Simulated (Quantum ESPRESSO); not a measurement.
# Band extrema and thermoelectric coefficients of AlGa3As4 (ordered alloy, x = 0.75, cubic ordering, run in its primitive cell, cell built by hand), part 3 of 7

Aim: where do the bands of AlGa3As4 (ordered alloy, x = 0.75, cubic ordering, run in its primitive cell, cell built by hand) have their extrema, how heavy are electrons and holes, and what Seebeck coefficient follows?

Quantum ESPRESSO 7.5; DFT PBEsol, scalar-relativistic, plane waves, GBRV ultrasoft pseudopotentials.

So far, gap on the ground-state mesh (eV): step 2 (a first look on a coarse mesh) 0.780; step 3 (relaxing cell and atoms, occupations fixed, SCF threshold …) 0.756. The relaxed cell has a = 5.662 Å (conventional setting).

The structure was built from a prototype and need not be the compound's stable phase.

## Step 4: Ground state

The self-consistent density of the unstrained cell, on which its band runs build.

Input file scf.in:

```
&CONTROL
  calculation = 'scf'
  prefix      = 'x'
  outdir      = './tmp'
  pseudo_dir  = './pseudo'
  tprnfor     = .true.
  tstress     = .true.
/
&SYSTEM
  ibrav       = 0
  nat         = 8
  ntyp        = 3
  ecutwfc     = 45.0
  ecutrho     = 270.0
  occupations = 'fixed'
  nbnd        = 42
/
&ELECTRONS
  conv_thr         = 1.0d-12
  mixing_beta      = 0.7
  electron_maxstep = 100
/
ATOMIC_SPECIES
 Ga     69.7230  Ga.upf
 Al     26.9815  Al.upf
 As     74.9216  As.upf
CELL_PARAMETERS angstrom
     5.661932921    0.000000000    0.000000000
     0.000000000    5.661932921    0.000000000
     0.000000000    0.000000000    5.661932921
ATOMIC_POSITIONS crystal
 Ga     0.000000000   0.000000000   0.500000000
 Ga     0.000000000   0.500000000   0.000000000
 Ga     0.500000000   0.000000000   0.000000000
 Al     0.500000000   0.500000000   0.500000000
 As     0.250099473   0.250099473   0.749900527
 As     0.250099473   0.749900527   0.250099473
 As     0.749900527   0.250099473   0.250099473
 As     0.749900527   0.749900527   0.749900527
K_POINTS automatic
 4 4 4 0 0 0
```

On the command line:

```bash
$ OMP_NUM_THREADS=1 mpirun -n 4 pw.x -nk 4 -in scf.in > scf.out
```

The program printed:

```text
[banner, memory and clock lines left out]
Program PWSCF v.7.5

     Message from routine setup:
     using ibrav=0 with symmetry is DISCOURAGED, use correct ibrav instead

     G-vector sticks info

     bravais-lattice index     =            0
     lattice parameter (alat)  =      10.6995  a.u.
     unit-cell volume          =    1224.8722 (a.u.)^3
     number of atoms/cell      =            8
     number of atomic types    =            3
     number of electrons       =        80.00
     number of Kohn-Sham states=           42
     kinetic-energy cutoff     =      45.0000  Ry
     charge density cutoff     =     270.0000  Ry
     scf convergence threshold =      1.0E-12
     mixing beta               =       0.7000
     number of iterations used =            8  plain     mixing
     Exchange-correlation= SLA  PW   PSX  PSC
                           (   1   4  10   8   0   0   0)

     celldm(1)=  10.699503  celldm(2)=   0.000000  celldm(3)=   0.000000
     celldm(4)=   0.000000  celldm(5)=   0.000000  celldm(6)=   0.000000

     crystal axes: (cart. coord. in units of alat)
               a(1) = (   1.000000   0.000000   0.000000 )
               a(2) = (   0.000000   1.000000   0.000000 )
               a(3) = (   0.000000   0.000000   1.000000 )

     reciprocal axes: (cart. coord. in units 2 pi/alat)
               b(1) = (  1.000000  0.000000  0.000000 )
               b(2) = (  0.000000  1.000000  0.000000 )
               b(3) = (  0.000000  0.000000  1.000000 )

     PseudoPot. # 1 for Ga read from file:
     ./pseudo/Ga.upf
     Pseudo is Ultrasoft + core correction, Zval = 19.0
     Using radial grid of  871 points,  6 beta functions with:
                l(1) =   0
                l(2) =   0
                l(3) =   1
                l(4) =   1
                l(5) =   2
                l(6) =   2
     Q(r) pseudized with  8 coefficients,  rinner =    1.250   1.250   1.250
                                                       1.250   1.250

     PseudoPot. # 2 for Al read from file:
     ./pseudo/Al.upf
     Pseudo is Ultrasoft + core correction, Zval =  3.0
     Using radial grid of  893 points,  3 beta functions with:
                l(1) =   0
                l(2) =   1
                l(3) =   2
     Q(r) pseudized with  8 coefficients,  rinner =    0.900   0.900   0.900
                                                       0.900   0.900

     PseudoPot. # 3 for As read from file:
     ./pseudo/As.upf
     Pseudo is Ultrasoft + core correction, Zval =  5.0
     Using radial grid of  875 points,  6 beta functions with:
                l(1) =   0
                l(2) =   0
                l(3) =   1
                l(4) =   1
                l(5) =   2
                l(6) =   2
     Q(r) pseudized with  8 coefficients,  rinner =    1.300   1.300   1.300
                                                       1.300   1.300

     atomic species   valence    mass     pseudopotential
     Ga               19.00    69.72300     Ga( 1.00)
     Al                3.00    26.98150     Al( 1.00)
     As                5.00    74.92160     As( 1.00)

     24 Sym. Ops. (no inversion) found

   Cartesian axes

     site n.     atom                  positions (alat units)
         1        Ga     tau(   1) = (   0.0000000   0.0000000   0.5000000  )
         2        Ga     tau(   2) = (   0.0000000   0.5000000   0.0000000  )
         3        Ga     tau(   3) = (   0.5000000   0.0000000   0.0000000  )
         4        Al     tau(   4) = (   0.5000000   0.5000000   0.5000000  )
         5        As     tau(   5) = (   0.2500995   0.2500995   0.7499005  )
         6        As     tau(   6) = (   0.2500995   0.7499005   0.2500995  )
         7        As     tau(   7) = (   0.7499005   0.2500995   0.2500995  )
         8        As     tau(   8) = (   0.7499005   0.7499005   0.7499005  )

     number of k points=    10
                       cart. coord. in units 2pi/alat
        k(    1) = (   0.0000000   0.0000000   0.0000000), wk =   0.0312500
        k(    2) = (   0.0000000   0.0000000   0.2500000), wk =   0.1875000
        k(    3) = (   0.0000000   0.0000000  -0.5000000), wk =   0.0937500
        k(    4) = (   0.0000000   0.2500000   0.2500000), wk =   0.3750000
        k(    5) = (   0.0000000   0.2500000  -0.5000000), wk =   0.3750000
        k(    6) = (   0.0000000  -0.5000000  -0.5000000), wk =   0.0937500
        k(    7) = (   0.2500000   0.2500000   0.2500000), wk =   0.2500000
        k(    8) = (   0.2500000   0.2500000  -0.5000000), wk =   0.3750000
        k(    9) = (   0.2500000  -0.5000000  -0.5000000), wk =   0.1875000
        k(   10) = (  -0.5000000  -0.5000000  -0.5000000), wk =   0.0312500

     Dense  grid:    91911 G-vectors     FFT dimensions: (  60,  60,  60)

     Smooth grid:    49941 G-vectors     FFT dimensions: (  45,  45,  45)

     Initial potential from superposition of free atoms

     starting charge      76.9967, renormalised to      80.0000
     Starting wfcs are   56 randomized atomic wfcs

     per-process dynamical memory:    85.4 Mb

     Self-consistent Calculation

     iteration #  1     ecut=    45.00 Ry     beta= 0.70
     Davidson diagonalization with overlap
     ethr =  1.00E-02,  avg # of iterations =  2.6

     total energy              =   -1404.11416231 Ry
     estimated scf accuracy    <      12.65961158 Ry

     iteration #  2     ecut=    45.00 Ry     beta= 0.70
     Davidson diagonalization with overlap
     ethr =  1.00E-02,  avg # of iterations =  3.0

     total energy              =   -1409.92636380 Ry
     estimated scf accuracy    <      12.46495924 Ry

     iteration #  3     ecut=    45.00 Ry     beta= 0.70
     Davidson diagonalization with overlap
     ethr =  1.00E-02,  avg # of iterations =  2.0

     total energy              =   -1411.72681725 Ry
     estimated scf accuracy    <       0.50815150 Ry

     iteration #  4     ecut=    45.00 Ry     beta= 0.70
     Davidson diagonalization with overlap
     ethr =  6.35E-04,  avg # of iterations =  2.3

     total energy              =   -1411.74858053 Ry
     estimated scf accuracy    <       0.07872340 Ry

     iteration #  5     ecut=    45.00 Ry     beta= 0.70
     Davidson diagonalization with overlap
     ethr =  9.84E-05,  avg # of iterations =  5.2

     total energy              =   -1411.77025949 Ry
     estimated scf accuracy    <       0.00044568 Ry

     iteration #  6     ecut=    45.00 Ry     beta= 0.70
     Davidson diagonalization with overlap
     c_bands:  1 eigenvalues not converged
     ethr =  5.57E-07,  avg # of iterations =  9.9

     total energy              =   -1411.77113622 Ry
     estimated scf accuracy    <       0.00053790 Ry

     iteration #  7     ecut=    45.00 Ry     beta= 0.70
     Davidson diagonalization with overlap
     ethr =  5.57E-07,  avg # of iterations =  2.2

     total energy              =   -1411.77129316 Ry
     estimated scf accuracy    <       0.00007142 Ry

     iteration #  8     ecut=    45.00 Ry     beta= 0.70
     Davidson diagonalization with overlap
     ethr =  8.93E-08,  avg # of iterations =  2.0

     total energy              =   -1411.77130981 Ry
     estimated scf accuracy    <       0.00000066 Ry

     iteration #  9     ecut=    45.00 Ry     beta= 0.70
     Davidson diagonalization with overlap
     ethr =  8.29E-10,  avg # of iterations =  6.4

     total energy              =   -1411.77131073 Ry
     estimated scf accuracy    <       0.00000066 Ry

     iteration # 10     ecut=    45.00 Ry     beta= 0.70
     Davidson diagonalization with overlap
     ethr =  8.20E-10,  avg # of iterations =  2.2

     total energy              =   -1411.77131078 Ry
     estimated scf accuracy    <       0.00000007 Ry

     iteration # 11     ecut=    45.00 Ry     beta= 0.70
     Davidson diagonalization with overlap
     ethr =  8.34E-11,  avg # of iterations =  4.1

     total energy              =   -1411.77131080 Ry
     estimated scf accuracy    <       0.00000001 Ry

     iteration # 12     ecut=    45.00 Ry     beta= 0.70
     Davidson diagonalization with overlap
     ethr =  1.28E-11,  avg # of iterations =  4.0

     total energy              =   -1411.77131080 Ry
     estimated scf accuracy    <          9.2E-10 Ry

     iteration # 13     ecut=    45.00 Ry     beta= 0.70
     Davidson diagonalization with overlap
     ethr =  1.15E-12,  avg # of iterations =  4.8

     total energy              =   -1411.77131080 Ry
     estimated scf accuracy    <          2.3E-11 Ry

     iteration # 14     ecut=    45.00 Ry     beta= 0.70
     Davidson diagonalization with overlap
     ethr =  1.00E-13,  avg # of iterations =  4.5

     total energy              =   -1411.77131080 Ry
     estimated scf accuracy    <          4.5E-12 Ry

     iteration # 15     ecut=    45.00 Ry     beta= 0.70
     Davidson diagonalization with overlap
     ethr =  1.00E-13,  avg # of iterations =  1.0

     End of self-consistent calculation

          k = 0.0000 0.0000 0.0000 (  6235 PWs)   bands (ev):

   -87.5111 -87.5111 -87.5111 -87.5107 -87.5107 -87.5107 -87.5095 -87.5095
   -87.5095  -8.1979  -8.1979  -8.1979  -8.1033  -8.1033  -8.1033  -8.0707
    -8.0707  -8.0707  -8.0656  -8.0560  -8.0560  -8.0340  -8.0340  -8.0287
    -6.0068  -3.6275  -3.6275  -3.6275  -0.2186  -0.2186   0.5374   3.9543
     3.9543   3.9543   3.9680   3.9680   3.9680   6.5076   6.5076   6.5076
     7.2635   7.8798

          k = 0.0000 0.0000 0.2500 (  6239 PWs)   bands (ev):

   -87.5109 -87.5109 -87.5108 -87.5108 -87.5108 -87.5107 -87.5097 -87.5097
   -87.5097  -8.1933  -8.1933  -8.1914  -8.1158  -8.1019  -8.1019  -8.0790
    -8.0790  -8.0717  -8.0611  -8.0551  -8.0515  -8.0375  -8.0340  -8.0317
    -5.7741  -4.1939  -3.6019  -3.6019  -0.1227   0.2274   1.0381   3.4382
     3.5030   3.5806   3.5806   4.2080   4.2080   4.6952   5.8978   5.8978
     7.9299   8.7323

          k = 0.0000 0.0000-0.5000 (  6302 PWs)   bands (ev):

   -87.5112 -87.5110 -87.5110 -87.5110 -87.5110 -87.5107 -87.5100 -87.5100
   -87.5100  -8.1883  -8.1883  -8.1826  -8.1301  -8.0966  -8.0966  -8.0916
    -8.0916  -8.0725  -8.0557  -8.0530  -8.0448  -8.0437  -8.0373  -8.0337
    -5.1892  -5.0354  -3.5758  -3.5758  -0.0126   0.4569   2.4263   2.9254
     3.0101   3.0942   3.2804   3.2804   4.8591   4.8591   4.9635   4.9635
     8.4550   8.6428

          k = 0.0000 0.2500 0.2500 (  6226 PWs)   bands (ev):

   -87.5109 -87.5108 -87.5107 -87.5107 -87.5107 -87.5106 -87.5098 -87.5098
[...]
8.4217   8.9126

          k = 0.0000 0.2500-0.5000 (  6244 PWs)   bands (ev):

[...]
9.4603   9.6492

          k = 0.0000-0.5000-0.5000 (  6216 PWs)   bands (ev):

[...]
9.1583   9.2894

          k = 0.2500 0.2500 0.2500 (  6238 PWs)   bands (ev):

[...]
8.1231   8.6098

          k = 0.2500 0.2500-0.5000 (  6262 PWs)   bands (ev):

[...]
8.7335   8.9537

          k = 0.2500-0.5000-0.5000 (  6216 PWs)   bands (ev):

[...]
-8.0948  -8.0945  -8.0428  -8.0423  -8.0423  -8.0406  -8.0398  -8.0398
    -4.4352  -4.4329  -4.4329  -4.2086   0.3679   0.3679   0.3839   1.0031
     4.2545   4.2657   4.2657   4.3767   5.3982   5.4060   5.4060   5.4647
     8.5678   8.6288

          k =-0.5000-0.5000-0.5000 (  6152 PWs)   bands (ev):

   -87.5106 -87.5106 -87.5106 -87.5105 -87.5105 -87.5105 -87.5097 -87.5095
   -87.5095  -8.1990  -8.1661  -8.1661  -8.1661  -8.1008  -8.1008  -8.1008
    -8.0952  -8.0952  -8.0419  -8.0419  -8.0419  -8.0378  -8.0378  -8.0378
    -4.3750  -4.3750  -4.3750  -4.1500  -0.0282  -0.0282  -0.0282   0.5770
     5.4167   5.4167   5.4167   5.4583   5.4583   5.4984   5.4984   5.4984
     7.4889   7.4889

     highest occupied, lowest unoccupied level (ev):     6.5076    7.2635

!    total energy              =   -1411.77131080 Ry
     estimated scf accuracy    <          1.8E-13 Ry

     The total energy is the sum of the following terms:
     one-electron contribution =   -1300.41740056 Ry
     hartree contribution      =     676.10065302 Ry
     xc contribution           =    -273.46888648 Ry
     ewald contribution        =    -513.98567679 Ry

     convergence has been achieved in  15 iterations

     Forces acting on atoms (cartesian axes, Ry/au):

     atom    1 type  1   force =     0.00000000    0.00000000    0.00000000
     atom    2 type  1   force =     0.00000000    0.00000000    0.00000000
     atom    3 type  1   force =     0.00000000    0.00000000    0.00000000
     atom    4 type  2   force =     0.00000000    0.00000000    0.00000000
     atom    5 type  3   force =     0.00002330    0.00002330   -0.00002330
     atom    6 type  3   force =     0.00002330   -0.00002330    0.00002330
     atom    7 type  3   force =    -0.00002330    0.00002330    0.00002330
     atom    8 type  3   force =    -0.00002330   -0.00002330   -0.00002330

     Total force =     0.000081     Total SCF correction =     0.000000

     Computing stress (Cartesian axis) and pressure

          total   stress  (Ry/bohr**3)                   (kbar)     P=        0.02
   0.00000012   0.00000000   0.00000000            0.02        0.00        0.00
   0.00000000   0.00000012   0.00000000            0.00        0.02        0.00
   0.00000000   0.00000000   0.00000012            0.00        0.00        0.02

     XML data file, charge density, pseudopotentials, collected wavefunctions
```

The job ended after 27 s (4 MPI ranks of Intel Xeon Platinum 8375C at 2.90GHz (Ice Lake), shared host; peak memory 0.21 GiB; 1.8 min of CPU time).

Numbers from this step:

- free energy: -19208.1272 eV
- energy per atom: -2401.0159 eV
- pressure: 0.002 GPa

At this level the gap is 0.76 eV on the k-mesh of the self-consistent run, which can miss the band edges.

(Continued in part 4 of 7.)

[Launcher and loader lines and one remark on files are left out of these logs.]

[Logs are printed without paths, hosts, clocks, repeated set-up lines and the standing remarks that a program may print on its own settings, such as how far it seeks lower states.]

[Hosts, paths, dates, database ids (printed as entryN), source tags and the programs' standing remarks are cut or masked in the printed files.]
